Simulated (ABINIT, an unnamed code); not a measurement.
An input for ABINIT 10.8.3 (AlGaP2 (zincblende [001] superlattice) (P-4m2)):

The structure was built from a prototype and need not be the compound's stable phase.

```
acell 3*1.0 Angstrom
rprim 
  3.831797478269 -0.000000000000 -0.000000000000
  -0.000000000000 3.831797478269 0.000000000000
  -0.000000000000 0.000000000000 5.404841216857
ntypat 3
znucl 31 15 13
natom 4
typat 1 2 3 2
xred 
  -0.000000000000 -0.000000000000 0.125000000000
  0.500000000000 -0.000000000000 0.374237784154
  0.500000000000 0.500000000000 0.625000000000
  -0.000000000000 0.500000000000 0.875739439871
pp_dirpath "pseudos"
pseudos "Ga.upf, P.upf, Al.upf"
ecut 45
ngkpt 6 6 4
nshiftk 1
shiftk 0 0 0
kptopt 1
chksymbreak 0
nband 23
occopt 1
tolvrs 1e-10
nstep 60
prtwf 0
optforces 0
optstress 0
indata_prefix "in"
outdata_prefix "out"
tmpdata_prefix "tmp"
```

```sh
OMP_NUM_THREADS=1 mpirun -n 4 abinit run.abi > log
```

How long will it take on 4 MPI ranks of Arm Neoverse V1, shared host, and how much memory?

It took 1.8 min; on shared hardware allow 55 s to 3.7 min. Peak host memory was 0.45 GiB.

[Paths, hosts, dates, memory and timing lines, banners, echoed tables and standing remarks are left out of the program output.]

[Logs are printed without paths, hosts, clocks, repeated set-up lines and the standing remarks that a program may print on its own settings, such as how far it seeks lower states.]

[Runs of the session that timed out or met a known fault of the program may be left out.]

[Hosts, paths, dates, database ids (printed as entryN), source tags and the programs' standing remarks are cut or masked in the printed files.]

[G0W0 gaps are taken among the corrected bands and points alone; a level outside them can change the order at an edge.]

[Where the unnamed code stands beside ABINIT at settings called matched, ABINIT's density can come from a denser mesh and the files from another edition; pairs whose starting gaps differed by over 0.03 eV were left out, so agreement reads better than it is.]
